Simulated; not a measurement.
# TeWO (2H monolayer (Janus)): band edges against the vacuum level, part 2 of 2

Aim: where the band edges of TeWO (2H monolayer (Janus)) lie below the vacuum, level by level.

Density functionals and G0W0, plane waves, PAW, Coulomb interaction cut off across the vacuum. Known limits of the many-body steps: not at the basis limit; coarse mesh for a sheet; no spin-orbit coupling.

So far. Step 5 (PBE0, 6×6×1 mesh): The gap stands +1.23 eV against PBE. Step 6 (G0W0@PBE, 100 bands, 6×6×1 mesh): The gap on the mesh goes from 0.72 eV to 1.40 eV, a correction of +0.68 eV. Between the two edge states, bare exchange in place of the xc potential would open the gap by 5.55 eV, and correlation takes back 4.87 eV.

## (7) G0W0@PBE, 250 bands, 6×6×1 mesh

Level of this step: G0W0 on PBE, plane waves, PAW; PAW set soft_1.

Bands and screening cutoff are moved together, since each hides the error of the other.

input.yaml

```yaml
crystal:
  lattice:
    - [3.1874273731, 0.0, 0.0]
    - [-1.5937136866, 2.7603930778, 0.0]
    - [0.0, 0.0, 29.3]
  atoms:
    - { symbol: W, position: [0.3333333333, 0.6666666667, 0.5153992336] }
    - { symbol: O, position: [0.6666666667, 0.3333333333, 0.5520064464] }
    - { symbol: Te, position: [0.6666666667, 0.3333333333, 0.4479935536] }
  periodic: [true, true, false]
kpoints:
  mp_grid: { grid: [6, 6, 1] }
hamiltonian:
  xc: pbe
  pseudopotentials: { kind: paw, paw: { folder: soft_1 } }
scf:
  occupations: { method: fixed }
gw:
  n_empty_bands: 232
  ecut_chi: 54.0
  qp_bands: [v2, c2]
  qp_kpoints: band_edges
  screening: { model: contour_deformation }
```

The run is started by

```
$ dft run input.yaml --threads 8 --pin off --max-ram 17510MiB --backend cpu --events-out ev --progress --plain --runs-dir out
```

Numbers of over 12 decimals in the logs are rounded to 6 here.

Log:

```text
[...]
Crystal: 3 atoms, lattice volume = 257.798 Å³
Basis set: ecut = 420 eV, 5113 PW (Γ)
Bands: 22, of which v1, the nominal top of the filled ones, is band 18 counted from 1 (17 counted from 0)
Symmetry: 6 space group operations
[...]
k-points: 7 of 36 (time reversal used)
[...]
1    20     -2.3194   -16.2613    -3.7043   -20.7611  0.7069    -1.4935    -1.5240  root
[...]
6    17     -7.4666   -20.9071     2.9905   -17.7933  0.7052    -7.5904    -7.5900  root
     6    18     -5.8638   -18.4172     1.0250   -17.3658  0.7167    -5.8902    -5.8902  root
     6    19     -3.8339   -15.1495    -3.7380   -19.5400  0.7079    -3.1578    -3.1814  root
     6    20     -3.0141   -14.7984    -3.5079   -19.0251  0.7136    -2.2806    -2.2952  root
[key lines of the parts left out:]
SCF converged after 12 iterations
Free energy (F): -17932.751478 eV
Fermi energy:    -4.596465 eV
```

The job ended after 42 s (8 threads of Arm Neoverse V1, shared host; peak memory 2.8 GiB).

This step gave:

* bands summed: 250
* plane waves in the screening matrix: 197
* G0W0 gap on the mesh: 1.243 eV
* k of the valence top: 0, 0, 0
* k of the conduction bottom: 0, -0.5, 0
* starting gap on the mesh: 0.7164 eV
* least direct G0W0 gap on the computed points: 2.410 eV

Against the run with 6×6×1 mesh, 82 empty bands, screening to 27 eV, PAW set soft_1 files, the gap moves by −0.16 eV.

## (8) G0W0@PBE, 517 bands, 6×6×1 mesh

input.yaml, as its differences from that of step 7:

```diff
@@ -17,5 +17,6 @@
   occupations: { method: fixed }
+  convergence: { dr2_threshold: 1.0e-10 }
 gw:
-  n_empty_bands: 232
-  ecut_chi: 54.0
+  n_empty_bands: 499
+  ecut_chi: 90.0
   qp_bands: [v2, c2]
```

Log:

```text
[...]
Crystal: 3 atoms, lattice volume = 257.798 Å³
Basis set: ecut = 420 eV, 5113 PW (Γ)
Bands: 22, of which v1, the nominal top of the filled ones, is band 18 counted from 1 (17 counted from 0)
Symmetry: 6 space group operations
[...]
k-points: 7 of 36 (time reversal used)
[...]
1    20     -2.3194   -16.2613    -3.9298   -20.7611  0.7027    -1.7342    -1.7494  root
[...]
6    17     -7.4666   -20.9071     2.7851   -17.7933  0.7019    -7.7991    -7.7953  root
     6    18     -5.8638   -18.4172     0.8064   -17.3658  0.7130    -6.1108    -6.1088  root
     6    19     -3.8339   -15.1495    -3.9502   -19.5400  0.7012    -3.3851    -3.3935  root
     6    20     -3.0140   -14.7984    -3.7139   -19.0252  0.7096    -2.4914    -2.5012  root
[key lines of the parts left out:]
SCF converged after 15 iterations
Free energy (F): -17932.751478 eV
Fermi energy:    -4.596438 eV
```

Run time: 3.5 min. Hardware: 8 threads; peak memory 7.1 GiB.

This step gave:

```
bands summed                                 : 517
plane waves in the screening matrix          : 543
G0W0 gap on the mesh                         : 1.240 eV
k of the valence top                         : 0, 0, 0
k of the conduction bottom                   : 0, -0.5, 0
starting gap on the mesh                     : 0.7164 eV
least direct G0W0 gap on the computed points : 2.435 eV
```

Against the run with 6×6×1 mesh, 232 empty bands, screening to 54 eV, PAW set soft_1 files, the gap moves by −0.003 eV.

## (9) G0W0@PBE, 936 bands, 6×6×1 mesh

input.yaml, as its differences from that of step 8:

```diff
@@ -17,6 +17,5 @@
   occupations: { method: fixed }
-  convergence: { dr2_threshold: 1.0e-10 }
 gw:
-  n_empty_bands: 499
-  ecut_chi: 90.0
+  n_empty_bands: 918
+  ecut_chi: 135.0
   qp_bands: [v2, c2]
```

Log:

```text
[...]
Crystal: 3 atoms, lattice volume = 257.798 Å³
Basis set: ecut = 420 eV, 5113 PW (Γ)
Bands: 22, of which v1, the nominal top of the filled ones, is band 18 counted from 1 (17 counted from 0)
Symmetry: 6 space group operations
[...]
k-points: 7 of 36 (time reversal used)
[...]
1    20     -2.3194   -16.2613    -4.0890   -20.7611  0.6986    -1.9020    -1.9087  root
[...]
6    17     -7.4666   -20.9071     2.6411   -17.7933  0.7027    -7.9487    -7.9393  root
     6    18     -5.8638   -18.4172     0.6747   -17.3658  0.7114    -6.2452    -6.2405  root
     6    19     -3.8339   -15.1495    -4.0838   -19.5400  0.6974    -3.5233    -3.5272  root
     6    20     -3.0141   -14.7984    -3.8516   -19.0251  0.7093    -2.6338    -2.6390  root
[key lines of the parts left out:]
SCF converged after 12 iterations
Free energy (F): -17932.751478 eV
Fermi energy:    -4.596465 eV
```

The job ended after 16 min (8 threads; peak memory 14 GiB; 2 h of CPU time).

This step gave:

```
bands summed                                 : 936
plane waves in the screening matrix          : 817
G0W0 gap on the mesh                         : 1.275 eV
k of the valence top                         : 0, 0, 0
k of the conduction bottom                   : 0, -0.5, 0
starting gap on the mesh                     : 0.7164 eV
least direct G0W0 gap on the computed points : 2.451 eV
```

Against the run with 6×6×1 mesh, 499 empty bands, screening to 90 eV, PAW set soft_1 files, the gap moves by +0.04 eV.

## (10) Edges on one scale

Energies in eV below the vacuum level of the top face. Times are wall times on 8 threads of Arm Neoverse V1, shared host, good to a factor of about two.

| level | mesh | ionisation potential | electron affinity | difference | time |
| --- | --- | --- | --- | --- | --- |
| PBE | 9×9×1 | 5.84 | 5.14 | 0.70 | 3.3 s |
| r2SCAN | 9×9×1 | 6.08 | 5.25 | 0.83 | 5.1 s |
| HSE06 | 6×6×1 | 6.41 | 5.17 | 1.24 | 41 s |
| PBE0 | 6×6×1 | 6.77 | 4.84 | 1.93 | 39 s |
| G0W0@PBE, 100 bands | 6×6×1 | 5.61 | 4.20 | 1.40 | 11 s |
| G0W0@PBE, 250 bands | 6×6×1 | 5.76 | 4.52 | 1.24 | 42 s |
| G0W0@PBE, 517 bands | 6×6×1 | 5.95 | 4.71 | 1.24 | 3.5 min |
| G0W0@PBE, 936 bands | 6×6×1 | 6.10 | 4.83 | 1.28 | 16 min |

## (11) Outcome

- PBE: IP 5.84 eV, EA 5.14 eV
- r2SCAN: IP 6.08 eV, EA 5.25 eV
- HSE06: IP 6.41 eV, EA 5.17 eV
- PBE0: IP 6.77 eV, EA 4.84 eV
- G0W0@PBE, 936 bands (short of the band limit): IP 6.10 eV, EA 4.83 eV
- estimated G0W0 limit: IP 6.29 eV, EA 4.97 eV
- known limits: not at the basis limit; coarse mesh for a sheet; no spin-orbit coupling

What this shows: From 100 to 936 bands the ionisation potential grows by +0.50 eV while the gap changes by −0.13 eV. A line in one over the bands estimates limits of 6.29 eV and 4.97 eV; the pair below gives 6.13 eV for the first, so the estimate is still climbing and is likely low. The sheet has a dipole: the vacuum levels of its two faces differ (by 2.49 eV in one of the runs), so the bottom face's values shift. Absolute G0W0 levels, the valence edge above all, usually converge more slowly with bands than the gap, and all values hold for this one mesh. The mesh in the plane is coarse for a sheet; gap and any exciton binding can still move on denser ones. The many-body steps are scalar-relativistic: spin-orbit coupling is not in them.

[Paths, hosts, dates, memory and timing lines, banners, echoed tables and standing remarks are left out of the program output.]

[Logs are printed without paths, hosts, clocks, repeated set-up lines and the standing remarks that a program may print on its own settings, such as how far it seeks lower states.]

[Runs of the session that timed out or met a known fault of the program may be left out.]

[Cells called generated may have been cut or substituted from an entry of the Crystallography Open Database or the Materials Project.]

[Hosts, paths, dates, database ids (printed as entryN), source tags and the programs' standing remarks are cut or masked in the printed files.]
